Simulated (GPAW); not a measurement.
# Near-edge structure at the C K edge of LiCNO (R3m), part 2 of 4

What does one-electron theory with a core hole give for the C K edge of LiCNO (R3m)?

GPAW 26.7.0; X-ray absorption from dipole matrix elements to empty bands, plane-wave PAW LDA.

So far. Step 2 (The field without a hole): The mesh shows a gap of 4.42 eV, so the hole is first treated in a charged cell, without the excited electron. Step 3 (Spectrum without a core hole, C atom 3): Main maxima below 24 eV (height): 2.8 eV (5.77), 7.3 eV (0.46), 11.9 eV (0.95) and 23.7 eV (1.79). A K edge sees empty p states on the absorber.

## (5) Spectrum with FCH, C atom 3

The holes are 6.1 Å apart. In GPAW the data set carries the hole's charge, so charge=0 means a charged cell and charge=-1 a neutral one. The excited electron is left out and a uniform background balances the charge. After the field has converged, empty bands are computed with the density fixed and the dipole matrix elements are summed.

xas.py reads:

```python
import numpy as np
from ase import Atoms
from ase.parallel import parprint, paropen
from gpaw import GPAW, PW, FermiDirac, Mixer, MixerDif, setup_paths
from gpaw.test import gen
setup_paths.insert(0, '.')
gen('C', name='fch1s', xcname='LDA', corehole=(1, 0, 1), write_xml=True)
from gpaw.mpi import world
world.barrier()

atoms = Atoms('O4N4C4Li4',
    cell=[[0, 3.79662807, 4.76205393],
     [-3.28797636, 1.89831404, -4.76205393],
     [-3.28797636, -1.89831404, 4.76205393]],
    scaled_positions=[[0.583319, 0.416681, 0.583319],
     [0.083319, 0.416681, 0.083319],
     [0.583319, 0.916681, 0.083319],
     [0.083319, 0.916681, 0.583319],
     [0.41396, 0.58604, 0.41396],
     [0.91396, 0.58604, 0.91396],
     [0.41396, 0.08604, 0.91396],
     [0.91396, 0.08604, 0.41396],
     [0.497462, 0.502538, 0.497462],
     [0.997462, 0.502538, 0.997462],
     [0.497462, 0.002538, 0.997462],
     [0.997462, 0.002538, 0.497462],
     [0.005259, 0.994741, 0.005259],
     [0.505259, 0.994741, 0.505259],
     [0.005259, 0.494741, 0.505259],
     [0.505259, 0.494741, 0.005259]],
    pbc=True)
atoms.calc = calc = GPAW(legacy_gpaw=True, mode=PW(500, force_complex_dtype=True), xc='LDA', setups={8: 'fch1s'},
    kpts={'size': (4, 4, 4), 'gamma': True}, occupations=FermiDirac(0.02),
    charge=0, mixer=Mixer(0.1, 5, 50), maxiter=150,
    convergence={'density': 0.0001, 'eigenstates': 1e-6}, txt='scf.txt')
energy = atoms.get_potential_energy() + calc.get_reference_energy()
ef = calc.get_fermi_level()
out = dict(energy=energy, fermi=ef, forces=atoms.get_forces().tolist())
parprint(f'all-electron energy {energy:.4f} eV, Fermi level {ef:.4f} eV')
ev = np.array([[calc.get_eigenvalues(k, s) for k in range(len(calc.get_ibz_k_points()))] for s in range(calc.get_number_of_spins())])
out['homo'], out['lumo'], out['counts'] = ev[ev < ef].max(), ev[ev > ef].min(), sorted(set((ev < ef).sum((0, 2)).tolist()))
out['filled'] = (ev[:, 0] < ef).sum(1).tolist()

from ase.units import Ha
from gpaw.xas import dipole_matrix_elements
nb = int(calc.get_number_of_electrons() / 2) + 109
top, nb = nb, nb + 8 + nb // 12
nscf = calc.fixed_density(kpts={'size': (4, 4, 4), 'gamma': True}, nbands=nb,
    convergence={'bands': top, 'eigenstates': 5e-3}, maxiter=60, txt='nscf.txt')
cell = atoms.cell.array
ops = [cell.T @ U.T @ np.linalg.inv(cell.T) for U in nscf.wfs.kd.symmetry.op_scc]
filled = [32]  # bands filled in the ground state, by spin
E = np.arange(-6, 34, 0.1)
fwhm = np.interp(E, [4, 25], [0.9, 3.5])
Y, X, zero, highest = 0, 0, 1e9, 1e9
for spin in range(nscf.get_number_of_spins()):
    wfs = nscf.wfs
    mine = wfs.bd.get_slice()  # this rank's bands
    A = dipole_matrix_elements(wfs.setups[8])
    eps = np.zeros((wfs.kd.nibzkpts, nb))
    d = np.zeros((3, A.shape[1], wfs.kd.nibzkpts, nb), complex)
    for kpt in wfs.kpt_u:
        if kpt.s == spin and 8 in kpt.P_ani:
            eps[kpt.k, mine] = kpt.eps_n * Ha
            d[:, :, kpt.k, mine] = (kpt.weight * wfs.nspins / 2) ** 0.5 * np.inner(A, kpt.P_ani[8])
    world.sum(eps)
    world.sum(d)
    T = np.einsum('amkn,bmkn->abkn', d, d.conj()).real
    T = sum(np.einsum('ai,ijkn,bj->abkn', R, T, R) for R in ops) / len(ops)
    empty = np.ones_like(eps, bool) & (np.arange(nb) >= filled[spin])
    zero, highest = min(zero, eps[empty].min()), min(highest, eps[:, top - 1].min())
    lines = [(eps, T, empty)] if spin == 0 else lines + [(eps, T, empty)]
for eps, T, empty in lines:
    f = np.einsum('aakn->akn', T).reshape(3, -1)
    x = eps.ravel() - zero
    w = np.interp(x, E, fwhm) / 2.35482
    g = np.exp(-0.5 * ((E[:, None] - x) / w) ** 2) / (w * (2 * np.pi) ** 0.5)
    Y = Y + (f * empty.ravel()) @ g.T
    X = X + (f * ~empty.ravel()) @ g.T
out.update(E=E.round(2).tolist(), xas=Y.tolist(), xes=X.tolist(), zero=zero, valid=highest - zero, nk=len(eps), nb=nb)
for i in range(0, len(E), 10):
    parprint(f'{E[i]:7.2f}', *(f'{v:10.3e}' for v in Y[:, i]))
import json
with paropen('out.json', 'w') as f:
    json.dump(out, f)
```

Command:

```sh
$ OMP_NUM_THREADS=1 mpirun -n 4 gpaw python xas.py
```

Numbers of over 12 decimals in the logs are rounded to 6 here.

Output:

```text
Input parameters:
  convergence: {density: 0.0001,
                eigenstates: 1e-06}
  kpts: {gamma: True,
         size: (4, 4, 4)}
  maxiter: 150
  mixer: {backend: pulay,
          beta: 0.1,
          method: separate,
          nmaxold: 5,
          weight: 50}
  mode: {ecut: 500.0,
         force_complex_dtype: True,
         name: pw}
  occupations: {fixmagmom: False,
                name: fermi-dirac,
                width: 0.02}
  setups: {8: fch1s}

Initialize ...

[... PAW data sets ...]

Reference energy: -18567.284382  # eV

Spin-paired calculation

[... convergence settings ...]
Symmetries present (total): 2
  [... symmetry matrices ...]

64 k-points: 4 x 4 x 4 Monkhorst-Pack grid + [1/8,1/8,1/8]
24 k-points in the irreducible part of the Brillouin zone
       k-points in crystal coordinates                weights
   0:     0.00000000    0.00000000    0.00000000          1/64
   1:     0.00000000    0.25000000   -0.25000000          2/64
   2:     0.00000000    0.25000000    0.00000000          4/64
   3:     0.00000000    0.25000000    0.25000000          2/64
   4:     0.00000000    0.50000000    0.00000000          2/64
   5:     0.00000000    0.50000000    0.25000000          4/64
   6:     0.00000000    0.50000000    0.50000000          1/64
   7:     0.25000000   -0.25000000    0.25000000          2/64
   8:     0.25000000    0.00000000    0.00000000          2/64
   9:     0.25000000    0.00000000    0.25000000          4/64
          ...
  23:     0.50000000    0.50000000    0.50000000          1/64

Wave functions: Plane wave expansion
  Cutoff energy: 500.000 eV
  Number of coefficients (min, max): 4499, 4552
  Pulay-stress correction: 0.000000 eV/Ang^3 (de/decut=0.000000)
  Using FFTW library
  Wavefunction extrapolation:
    Improved wavefunction reuse through dual PAW basis

Occupation numbers: Fermi-Dirac:
  width: 0.0200  # eV

Eigensolver
   Davidson(niter=2)

Densities:
  Coarse grid: 32*32*32 grid
  Fine grid: 64*64*64 grid
  Total Charge: 1.000000

Density mixing:
  Method: separate
  Backend: pulay
  Linear mixing parameter: 0.1
  old densities: 5
  Width of damping distribution: 1.1
  Damping of long wavelength oscillations: 50

[... Hamiltonian set-up ...]
Number of atoms: 16
Number of atomic orbitals: 64
Number of bands in calculation: 43
Number of valence electrons: 64
Bands to converge: occupied

... initialized

Initializing position-dependent things.

Density initialized from atomic densities
Creating initial wave functions:
  43 bands from LCAO basis set

         C       C

         N C     N

           N
            O

             C
             N
         Li      Li
              O
        O  Li   O

             Li

Atomic positions and initial magnetic moments

Positions:
   0 O     -3.287976    1.898314    3.571336    ( 0.0000,  0.0000,  0.0000)
   1 O     -1.643988    0.949157   -1.190718    ( 0.0000,  0.0000,  0.0000)
   2 O     -3.287976    3.796628   -1.190718    ( 0.0000,  0.0000,  0.0000)
   3 O     -4.931965    0.949157   -1.190718    ( 0.0000,  0.0000,  0.0000)
   4 N     -3.287976    1.898314    1.151846    ( 0.0000,  0.0000,  0.0000)
   5 N     -4.931965    2.847471    5.913900    ( 0.0000,  0.0000,  0.0000)
   6 N     -3.287976   -0.000000    5.913900    ( 0.0000,  0.0000,  0.0000)
[...]
13 Li    -4.931965    2.847471    0.075131    ( 0.0000,  0.0000,  0.0000)
  14 Li    -3.287976   -0.000000    0.075131    ( 0.0000,  0.0000,  0.0000)
  15 Li    -1.643988    2.847471    0.075131    ( 0.0000,  0.0000,  0.0000)

Unit cell:
           periodic     x           y           z      points  spacing
  1. axis:    yes    0.000000    3.796628    4.762054    32     0.1653
  2. axis:    yes   -3.287976    1.898314   -4.762054    32     0.1653
  3. axis:    yes   -3.287976   -1.898314    4.762054    32     0.1653

  Lengths:   6.090283   6.090283   6.090283
  Angles:  114.650075  65.349925 114.650075

Effective grid spacing dv^(1/3) = 0.1759

iter:   1  -141.461887
iter:   2  -138.369242   -1.27  -0.85
iter:   3  -134.717085   -0.89  -0.94
iter:   4  -134.323095   -2.05  -1.24
iter:   5  -134.134098   -1.77  -1.38
iter:   6  -134.133028   -2.39  -1.73
iter:   7  -134.087133   -2.55  -1.93
iter:   8  -134.081489   -3.19  -2.30
iter:   9  -134.076458c  -3.70  -2.42
iter:  10  -134.076391c  -4.63  -2.85
iter:  11  -134.076135c  -5.51  -2.96
iter:  12  -134.075975c  -5.05  -3.09
iter:  13  -134.075980c  -6.59c -3.57
iter:  14  -134.075986c  -6.00c -3.62
iter:  15  -134.075978c  -6.57c -3.85
iter:  16  -134.075976c  -7.39c -4.08c

Converged after 16 iterations.

Dipole moment: (0.000000, -0.000000, 1.267177) |e|*Ang

Energy contributions relative to reference atoms: (reference = -18567.284382)

Kinetic:        +74.569067
Potential:      -99.097012
External:        +0.000000
XC:            -109.486990
Entropy (-ST):   -0.000000
Local:           -0.061041
SIC:             +0.000000
--------------------------
Free energy:   -134.075976
Extrapolated:  -134.075976

Showing only first 2 kpts
 Kpt  Band  Eigenvalues  Occupancy
  0    30      0.86573    2.00000
  0    31      0.86573    2.00000
  0    32      2.83730    0.00000
  0    33      2.83730    0.00000

  1    30      0.61040    2.00000
  1    31      0.75547    2.00000
  1    32      2.85368    0.00000
[...]
Fermi level: 1.43296

Gap: 1.965 eV
Transition (v -> c):
  (s=0, k=0, n=31, [0.00, 0.00, 0.00]) -> (s=0, k=4, n=32, [0.00, 0.50, 0.00])
Direct/indirect transitions are different
Direct gap: 1.972 eV
Transition at: (s=0, k=0, n=31, [0.00, 0.00, 0.00])

Forces in eV/Ang:
  0 O     0.00000   -0.00000   -3.32059
  1 O    -0.13504    0.07797   -0.54830
  2 O     0.00000   -0.15593   -0.54830
  3 O     0.13504    0.07797   -0.54830
  4 N     0.00000   -0.00000    5.31729
  5 N     0.13873   -0.08009   -0.11609
  6 N     0.00000    0.16019   -0.11610
[...]
13 Li   -0.27456    0.15852   -0.14267
 14 Li    0.00000   -0.31704   -0.14267
 15 Li    0.27456    0.15852   -0.14267
Scalar-relativistic atomic LDA calculation for C (Carbon, Z=6)
Core hole in 1s state (1s occupation: 1.0)
300 radial gridpoints.
|------------------------------------------------|
|------------------------------------------------|
[... the atom generator's iteration count ...]

Energy contributions:
-------------------------
Kinetic:      +26.191319
XC:            -3.250568
Potential:    -49.301465
-------------------------
Total:        -26.360713

state      eigenvalue         ekin         rmax
-----------------------------------------------
1s^1.0 :   -12.242791    17.075241        0.169
2s^2.0 :    -1.088966     2.357774        1.067
2p^2.0 :    -0.788324     2.200265        0.916
-----------------------------------------------
(units: Bohr and Hartree)

Generating PAW setup
Kinetic energy of the core from tauc = 17.083225
Cutoffs:
rc(s)=1.200
rc(p)=1.200
rc(d)=1.200
rc(vbar)=1.080
rc(comp)=1.200
rc(nct)=1.200

Kinetic energy of the core states: 17.075241
Charge: 1.0
Core electrons: 1.0
Valence electrons: 4.0
Pseudo-core charge: 0.009839
Shape function alpha=6.944
Pseudo-electron charge 3.948111
state    eigenvalue         norm
--------------------------------
2s(2) :    -1.088966     1.079442
*s    :    -0.088966
2p(2) :    -0.788324     0.889693
*p    :     0.211676
*d    :     0.000000
--------------------------------

Diagonalizing with gridspacing h=0.050

state   all-electron     PAW
-------------------------------
2s:      -1.088966    -1.089850
2p:      -0.788324    -0.789871
*d:                   -0.068511
*f:                   -0.014334
-------------------------------
all-electron energy -18701.3604 eV, Fermi level 1.4330 eV
[...]
31.00  1.726e-04  1.726e-04  7.206e-05
  32.00  1.285e-04  1.286e-04  7.098e-05
  33.00  9.146e-05  9.150e-05  6.319e-05
```

Wall time 48 s (4 MPI ranks of Intel Xeon 6975P-C (Granite Rapids), shared host); peak memory 0.45 GiB; 3.2 min of CPU time.

The C K spectrum, C atom 3, full core hole (charged cell) (energy from the lowest empty level; intensity scaled to a mean of 1 over the first 20 eV; polarised curves are means over the symmetry-equivalent atoms):

| E (eV) | isotropic | ε ⊥ c | ε ∥ c |
| --- | --- | --- | --- |
| -2.0 | 0.00 | 0.00 | 0.00 |
| -1.5 | 0.00 | 0.00 | 0.00 |
| -1.0 | 0.28 | 0.42 | 0.00 |
| -0.5 | 4.34 | 6.51 | 0.00 |
| 0.0 | 12.31 | 18.47 | 0.00 |
| 0.5 | 6.38 | 9.57 | 0.00 |
| 1.0 | 0.60 | 0.91 | 0.00 |
| 1.5 | 0.01 | 0.02 | 0.01 |
| 2.0 | 0.03 | 0.00 | 0.10 |
| 2.5 | 0.11 | 0.01 | 0.31 |
| 3.0 | 0.17 | 0.01 | 0.48 |
| 3.5 | 0.14 | 0.07 | 0.29 |
| 4.0 | 0.31 | 0.38 | 0.19 |
| 4.5 | 0.50 | 0.63 | 0.25 |
| 5.0 | 0.38 | 0.40 | 0.32 |
| 5.5 | 0.24 | 0.22 | 0.28 |
| 6.0 | 0.17 | 0.15 | 0.20 |
| 6.5 | 0.14 | 0.11 | 0.20 |
| 7.0 | 0.14 | 0.10 | 0.23 |
| 7.5 | 0.21 | 0.13 | 0.39 |
| 8.0 | 0.38 | 0.23 | 0.68 |
| 8.5 | 0.51 | 0.33 | 0.85 |
| 9.0 | 0.49 | 0.34 | 0.79 |
| 9.5 | 0.44 | 0.30 | 0.73 |
| 10.0 | 0.44 | 0.26 | 0.78 |
| 10.5 | 0.42 | 0.24 | 0.78 |
| 11.0 | 0.39 | 0.25 | 0.66 |
| 11.5 | 0.43 | 0.35 | 0.60 |
| 12.0 | 0.60 | 0.54 | 0.71 |
| 12.5 | 0.84 | 0.76 | 1.00 |
| 13.0 | 1.06 | 0.91 | 1.35 |
| 13.5 | 1.17 | 0.94 | 1.64 |
| 14.0 | 1.16 | 0.88 | 1.73 |
| 14.5 | 1.07 | 0.78 | 1.64 |
| 15.0 | 0.97 | 0.71 | 1.51 |
| 15.5 | 0.95 | 0.67 | 1.52 |
| 16.0 | 1.03 | 0.66 | 1.78 |
| 16.5 | 1.20 | 0.65 | 2.29 |
| 17.0 | 1.42 | 0.64 | 2.98 |
| 17.5 | 1.66 | 0.61 | 3.76 |
| 18.0 | 1.86 | 0.55 | 4.47 |
| 18.5 | 1.98 | 0.48 | 4.98 |
| 19.0 | 2.00 | 0.41 | 5.18 |
| 19.5 | 1.92 | 0.37 | 5.03 |
| 20.0 | 1.75 | 0.35 | 4.55 |
| 20.5 | 1.52 | 0.34 | 3.86 |
| 21.0 | 1.27 | 0.35 | 3.11 |
| 21.5 | 1.05 | 0.37 | 2.40 |
| 22.0 | 0.87 | 0.40 | 1.82 |
| 22.5 | 0.74 | 0.43 | 1.36 |
| 23.0 | 0.64 | 0.45 | 1.02 |
| 23.5 | 0.58 | 0.48 | 0.78 |
| 24.0 | 0.54 | 0.50 | 0.61 |
| 24.5 | 0.52 | 0.52 | 0.51 |
| 25.0 | 0.51 | 0.54 | 0.44 |
| 25.5 | 0.51 | 0.57 | 0.39 |
| 26.0 | 0.52 | 0.61 | 0.35 |
| 26.5 | 0.54 | 0.65 | 0.31 |
| 27.0 | 0.56 | 0.71 | 0.27 |
| 27.5 | 0.60 | 0.77 | 0.24 |
| 28.0 | 0.63 | 0.84 | 0.22 |
| 28.5 | 0.67 | 0.89 | 0.22 |
| 29.0 | 0.69 | 0.92 | 0.23 |
| 29.5 | 0.69 | 0.91 | 0.25 |
| 30.0 | 0.68 | 0.88 | 0.27 |
| 30.5 | 0.64 | 0.81 | 0.29 |
| 31.0 | 0.59 | 0.73 | 0.31 |
| 31.5 | 0.53 | 0.64 | 0.31 |
| 32.0 | 0.46 | 0.55 | 0.30 |

Main maxima below 24 eV (height): 0.1 eV (12.37), 4.5 eV (0.50) and 18.9 eV (2.01). 

The hole costs E(hole) − E(ground) = 287.38 eV, and the lowest empty level of the hole cell on the spectrum's mesh lies at 2.83 eV, which puts the zero at 290.21 eV. One term is added: -6.67 eV, since the hole is spin-paired here and a spin-polarised one costs that much less in the free atom (computed apart). The photon energy is then 283.54 eV. The functional and the charged cell's background leave an error in such absolute values: in the free atom LDA prices this hole 2.9 eV below PBE (computed apart), and PBE is itself good to a few eV.

## (6) Excitation energy, C atom 3

With the excited electron kept in the cell the system stays neutral, and the energy difference is an excitation energy by itself. In a small cell that electron takes up a good share of the lowest empty band, or all of one, which shifts the value from the true onset.

Changed against the first core-hole run: core hole to XCH, with the smearing that suits a partly filled band.

scf.py reads:

```python
import numpy as np
from ase import Atoms
from ase.parallel import parprint, paropen
from gpaw import GPAW, PW, FermiDirac, Mixer, MixerDif, setup_paths
from gpaw.test import gen
setup_paths.insert(0, '.')
gen('C', name='fch1s', xcname='LDA', corehole=(1, 0, 1), write_xml=True)
from gpaw.mpi import world
world.barrier()

atoms = Atoms('O4N4C4Li4',
    cell=[[0, 3.79662807, 4.76205393],
     [-3.28797636, 1.89831404, -4.76205393],
     [-3.28797636, -1.89831404, 4.76205393]],
    scaled_positions=[[0.583319, 0.416681, 0.583319],
     [0.083319, 0.416681, 0.083319],
     [0.583319, 0.916681, 0.083319],
     [0.083319, 0.916681, 0.583319],
     [0.41396, 0.58604, 0.41396],
     [0.91396, 0.58604, 0.91396],
     [0.41396, 0.08604, 0.91396],
     [0.91396, 0.08604, 0.41396],
     [0.497462, 0.502538, 0.497462],
     [0.997462, 0.502538, 0.997462],
     [0.497462, 0.002538, 0.997462],
     [0.997462, 0.002538, 0.497462],
     [0.005259, 0.994741, 0.005259],
     [0.505259, 0.994741, 0.505259],
     [0.005259, 0.494741, 0.505259],
     [0.505259, 0.494741, 0.005259]],
    pbc=True)
atoms.calc = calc = GPAW(legacy_gpaw=True, mode=PW(500, force_complex_dtype=True), xc='LDA', setups={8: 'fch1s'},
    kpts={'size': (4, 4, 4), 'gamma': True}, occupations=FermiDirac(0.04),
    charge=-1, mixer=Mixer(0.1, 5, 50), maxiter=150,
    convergence={'density': 0.0001, 'eigenstates': 1e-6}, txt='scf.txt')
energy = atoms.get_potential_energy() + calc.get_reference_energy()
ef = calc.get_fermi_level()
out = dict(energy=energy, fermi=ef, forces=atoms.get_forces().tolist())
parprint(f'all-electron energy {energy:.4f} eV, Fermi level {ef:.4f} eV')
ev = np.array([[calc.get_eigenvalues(k, s) for k in range(len(calc.get_ibz_k_points()))] for s in range(calc.get_number_of_spins())])
out['homo'], out['lumo'], out['counts'] = ev[ev < ef].max(), ev[ev > ef].min(), sorted(set((ev < ef).sum((0, 2)).tolist()))
out['filled'] = (ev[:, 0] < ef).sum(1).tolist()
import json
with paropen('out.json', 'w') as f:
    json.dump(out, f)
```

Command:

```sh
$ OMP_NUM_THREADS=1 mpirun -n 4 gpaw python scf.py
```

Output:

```text
Input parameters:
  charge: -1
  convergence: {density: 0.0001,
                eigenstates: 1e-06}
  kpts: {gamma: True,
         size: (4, 4, 4)}
  maxiter: 150
  mixer: {backend: pulay,
          beta: 0.1,
          method: separate,
          nmaxold: 5,
          weight: 50}
  mode: {ecut: 500.0,
         force_complex_dtype: True,
         name: pw}
  occupations: {fixmagmom: False,
[...]
--------------------------------
2s(2) :    -1.088966     1.079442
*s    :    -0.088966
2p(2) :    -0.788324     0.889693
*p    :     0.211676
*d    :     0.000000
--------------------------------

Diagonalizing with gridspacing h=0.050

state   all-electron     PAW
-------------------------------
2s:      -1.088966    -1.089850
2p:      -0.788324    -0.789871
*d:                   -0.068511
*f:                   -0.014334
-------------------------------
all-electron energy -18697.4152 eV, Fermi level 4.8839 eV
[key lines of the parts left out:]
Converged after 17 iterations.
Dipole moment: (0.000000, -0.000000, 1.425973) |e|*Ang
Free energy:   -130.168515
Fermi level: 4.88386
```

The job ended after 18 s (4 MPI ranks; peak memory 0.31 GiB; 72 s of CPU time).

The total-energy difference is 291.32 eV. With the free-atom term of -6.67 eV for this edge, the photon energy is 284.65 eV.

[end of part 2 of 4]

[Banner, clock and machine lines of the logs are left out without a mark of their own.]

[Logs are printed without paths, hosts, clocks, repeated set-up lines and the standing remarks that a program may print on its own settings, such as how far it seeks lower states.]

[Hosts, paths, dates, database ids (printed as entryN), source tags and the programs' standing remarks are cut or masked in the printed files.]

[Lists of maxima count a maximum above −3 eV only where it reaches 4 % of the highest in the window and stands out from its surroundings by 2 % of it (1.5 % where it reaches 55 %); shoulders and weaker maxima are passed over, and of the rest the first, up to two pre-edge ones and the few strongest are named.]
